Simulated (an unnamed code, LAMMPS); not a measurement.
# A ladder of settings on amorphous SnO2 (72 atoms), part 2 of 2

Aim: see how far forces, energy, pressure and gap of amorphous SnO2 (72 atoms) move when the settings change, and what each change costs. A setting counts as converged where the r.m.s. difference of forces stays under 1 % of the r.m.s. force.

unnamed code; Kohn-Sham DFT, PBE, PAW (set soft_2), plane waves.

The cell: 24 Sn and 48 O. The quench rate of 50 K/ps far exceeds what a furnace or splat quench reaches. The network of bonds at the start is that of the classical potential that made the cell. The Brillouin zone is sampled at Γ only, in a cell whose shortest periodic width is 10 Å.

So far. Step 7 (Dispersion D4): Forces differ from the reference by 11 meV/Å r.m.s., 2.0 % of their size; the pressure by -3.0 GPa. Step 8 (Another setting: basis.ecutwfc = "800 eV"): Forces differ from the reference by 1.8 meV/Å r.m.s., 0.34 % of their size, within a tolerance of 1 %; the energy by -6.1 meV/atom and the pressure by -0.051 GPa. It took 38 s and 11 cycles; the reference's time can't be set against it, since the two runs asked for unlike analyses.

## (10) The reference in detail (continued)

Valence density in the bc plane at fractional x = 0.380, with atoms of Sn and O within 0.2 Å of it. It is the smooth field of the valence electrons, not physical close to the nuclei.

Ten steps, logarithmic in the rise over the least value, from '0' (0 e/Å³) to '9' (13 e/Å³), each cell a mean:
```
3210000000012332212566421112
0000000000135664211233211000
0000000000247875210112211000
0000000000246774211234321000
0000000000124442112467531000
0000000001122211013688631000
0000000013432100012577531000
0000000135764200001344321110
1000000147885210001222212332
2100000136764200011222125664
3100011233432101233221236886
2100113455321012566421135775
1000125898521013688631113332
0000125898621013677531001111
0000124677420001344321000000
0001233343210000111110011100
0013565421000000000000122210
0024787521000110000000122210
0124677420001222100000112111
2222454310012343210001112112
5432222100012343211122222224
8752111100012344322455322246
8752111000001234334687531247
6632100000001233324788531135
```
Columns run along b (9.9 Å), rows up along c (9.9 Å). Atoms in or near the plane, at fractional coordinates: Sn at (0.30, 0.44), O at (0.01, 0.06), O at (0.37, 0.64), O at (0.19, 0.25), O at (0.48, 0.88), O at (0.74, 0.76), O at (0.63, 0.46), O at (0.73, 0.03).

Forces differ by site in this geometry: O atoms with 2 neighbours bear 1.1 eV/Å on average, against 0.71 eV/Å for those with 3. Mean Löwdin charges: O -0.80, Sn +1.74 e (they miss 0.53 % of the electrons, so they add up to more than the cell's charge). Just under the Fermi level the largest share is O p (97 % of the projected weight), just over it Sn s (55 % of the projected weight).

## (11) Structure statistics

Bonds and neighbours are counted at the geometry of the runs.

Density 6.28 g/cm³, 13.28 Å³ an atom.

g(r), total and by pair (bins of 0.2 Å):

```csv
r (Å),total,O-O,O-Sn,Sn-Sn
1.80,0.08,0.00,0.19,0.00
2.00,3.28,0.00,7.38,0.00
2.20,1.20,0.00,2.69,0.00
2.40,0.13,0.11,0.18,0.00
2.60,0.73,1.50,0.15,0.00
2.80,1.21,2.69,0.04,0.00
3.00,1.27,2.66,0.11,0.29
3.20,1.05,1.46,0.29,2.43
3.40,0.87,0.98,0.63,1.38
3.60,0.86,0.56,0.81,2.25
3.80,1.10,0.50,1.30,2.75
4.00,1.04,0.91,1.15,1.09
4.20,1.08,0.69,1.56,0.67
4.40,0.81,0.56,1.17,0.34
4.60,0.95,0.61,1.41,0.50
4.80,1.04,0.86,1.23,1.03
```

Bonds by pair of elements; cutoffs follow the first minimum of g(r), held within bounds set by covalent radii, and pairs that aren't listed don't count as bonded:

```csv
pair A-B,cutoff (Å),bonds,mean length (Å),spread (Å),shortest (Å),B about A,A about B
O-Sn,2.52,133,2.06,0.097,1.89,2.77,5.54
```

How many atoms have how many bonded neighbours:

```csv
element,mean,2,3,4,5,6
O,2.77,12,35,1,0,0
Sn,5.54,0,0,1,9,14
```

Bond angles, per cent of each kind in bins of 5°:

```csv
angle (°),O-Sn-O,Sn-O-Sn
65–70,0.7,0.0
70–75,4.9,0.0
75–80,11.1,0.0
80–85,9.8,0.8
85–90,11.4,0.8
90–95,12.1,4.1
95–100,11.4,11.4
100–105,6.9,12.2
105–110,5.2,10.6
110–115,2.6,3.2
115–120,1.3,4.9
120–125,1.0,8.9
125–130,1.3,13.0
130–135,1.0,10.6
135–140,0.7,4.9
140–145,3.3,0.8
145–150,1.0,2.4
150–155,1.0,6.5
155–160,4.2,1.6
160–165,3.3,3.2
165–170,0.7,0.0
170–175,4.2,0.0
175–180,1.0,0.0
```

Bond angles (no mean is given where the spread exceeds 20°):

```csv
angle,count,mean (°),spread (°)
O-Sn-O,306,-,-
Sn-O-Sn,123,120,19.5
```

Bond length by coordination (bonds to H left out):

```csv
element,coordination,atoms,mean bond length (Å)
O,2,12,1.97
O,3,35,2.08
O,4,1,2.19
Sn,4,1,1.96
Sn,5,9,2.02
Sn,6,14,2.08
```

Rings of the network by King's shortest-path rule, up to 12 atoms, one path for each pair of neighbours; H, halogens, alkali and alkaline-earth atoms are left out, and the last column divides by all other atoms, bonded or not:

```csv
ring size (atoms),rings,per network atom
4,25,0.347
6,54,0.75
8,83,1.15
10,28,0.389
12,2,0.028
```

First main peaks of g(r), for some of the pairs, lie near 2.9 Å (O-O) and 2.0 Å (O-Sn). By these cutoffs 73 % of O atoms have 3 and 58 % of Sn atoms have 6 bonded neighbours. Bonds at O atoms with 2 neighbours average 1.97 Å, against 2.08 Å at those with 3. Rings of 8 atoms are the most common (43 % of those counted); sizes run from 4 to 12, where the search stops.

The surroundings of Sn5, which has 4 bonded neighbours where the commonest count for Sn is 6, nearest first, numbered as they follow in the input and with coordinates relative to it.

```csv
atom,x,y,z,distance (Å),bonds,Löwdin charge (e),Fx,Fy,Fz (eV/Å)
Sn5,0.00,0.00,0.00,0.00,4,1.76,0.83,0.96,-0.11
O47,1.61,-0.71,0.69,1.89,2,-0.82,0.27,-1.59,-0.80
O65,-1.36,-0.66,-1.18,1.92,3,-0.79,-0.57,-1.25,0.56
O49,-0.90,1.08,1.41,1.99,3,-0.80,-0.84,0.30,-0.08
O55,0.59,1.64,-1.05,2.03,2,-0.82,0.47,0.49,-0.26
O60,-0.91,-1.54,1.89,2.60,2,-0.81,-0.27,-0.43,-1.24
O61,0.79,-2.00,-2.25,3.11,2,-0.84,0.14,0.10,0.73
O36,1.78,2.12,1.58,3.19,3,-0.81,0.04,0.04,0.02
Sn14,-2.23,-0.10,2.49,3.34,6,1.75,0.23,-0.14,0.98
O72,-0.36,-3.35,-0.23,3.37,3,-0.76,0.23,0.72,0.67
Sn6,2.68,0.17,2.06,3.38,5,1.76,-0.91,0.54,0.57
Sn18,-0.19,2.81,2.09,3.51,5,1.79,0.74,-0.50,0.13
Sn12,-2.35,0.25,-2.64,3.54,6,1.74,0.53,0.03,-0.36
Sn20,-0.99,-2.73,-2.04,3.55,6,1.72,-0.65,-0.19,-1.05
```

The column of bonds counts only the pairs O-Sn within 2.52 Å; other neighbours, such as metal atoms beside each other in a compound, aren't counted, and periodic images can show an atom twice.

## (12) Outcome

| Quantity | Value |
| --- | --- |
| free energy per atom | -2386.0408 eV/atom |
| pressure | 7.604 GPa |
| r.m.s. force component | 0.5264 eV/Å |
| gap (highest filled to lowest empty level) | 0.2783 eV |
| wall time of the 6 DFT runs | 6.7 min |

Tightening the reference moves its forces by 0.34 % with a cutoff of 800 eV, within the tolerance. No finished run tests a denser k-mesh on its own, so convergence there is open. Among the changes of functional, dispersion, potentials or spin set against this reference, functional HSE06 moves the forces most, by 171 meV/Å r.m.s. (33 %). The gap changes by +1.49 eV with HSE06.

Between filled and empty levels lie 0.278 eV (at Γ alone); a semilocal functional tends to put such gaps too low. In a disordered cell it changes from sample to sample, and tail or defect levels can set it. Forces differ by site in this geometry: O atoms with 2 neighbours bear 1.1 eV/Å on average, against 0.71 eV/Å for those with 3. Counting bonds as in the table, 73 % of O atoms have 3 and 58 % of Sn atoms have 6 bonded neighbours.

**Limits.** The geometry was minimised with a classical potential after classical dynamics and isn't relaxed at this level: its force components are 0.53 eV/Å r.m.s. The pressure of 7.6 GPa belongs to a cell and atoms that aren't relaxed at this level.

Wall times in the study that this comes from, which may hold more runs than are used here (SnO2, 72 atoms), on shared hosts:

| program | run | level | k-mesh | cutoff | hardware | wall time |
| --- | --- | --- | --- | --- | --- | --- |
| unnamed code | SCF and DOS | PBE | 1×1×1 | 420 eV | 4 threads of Arm Neoverse V2 | 17 s |
| unnamed code | SCF and DOS | HSE06 | 1×1×1 | 420 eV | 4 threads of Arm Neoverse V2 | 4.8 min |
| unnamed code | SCF and DOS | PBE | 1×1×1 | 600 eV | 4 threads of Arm Neoverse V2 | 25 s |
| unnamed code | SCF and DOS | RPBE | 1×1×1 | 420 eV | 4 threads of Arm Neoverse V2 | 16 s |
| unnamed code | SCF and DOS | PBE+D4 | 1×1×1 | 420 eV | 4 threads of Arm Neoverse V2 | 17 s |
| unnamed code | SCF and DOS | PBE | 1×1×1 | 800 eV | 4 threads of Arm Neoverse V2 | 38 s |

[Logs are printed without paths, hosts, clocks, repeated set-up lines and the standing remarks that a program may print on its own settings, such as how far it seeks lower states.]

[Hosts, paths, dates, database ids (printed as entryN), source tags and the programs' standing remarks are cut or masked in the printed files.]
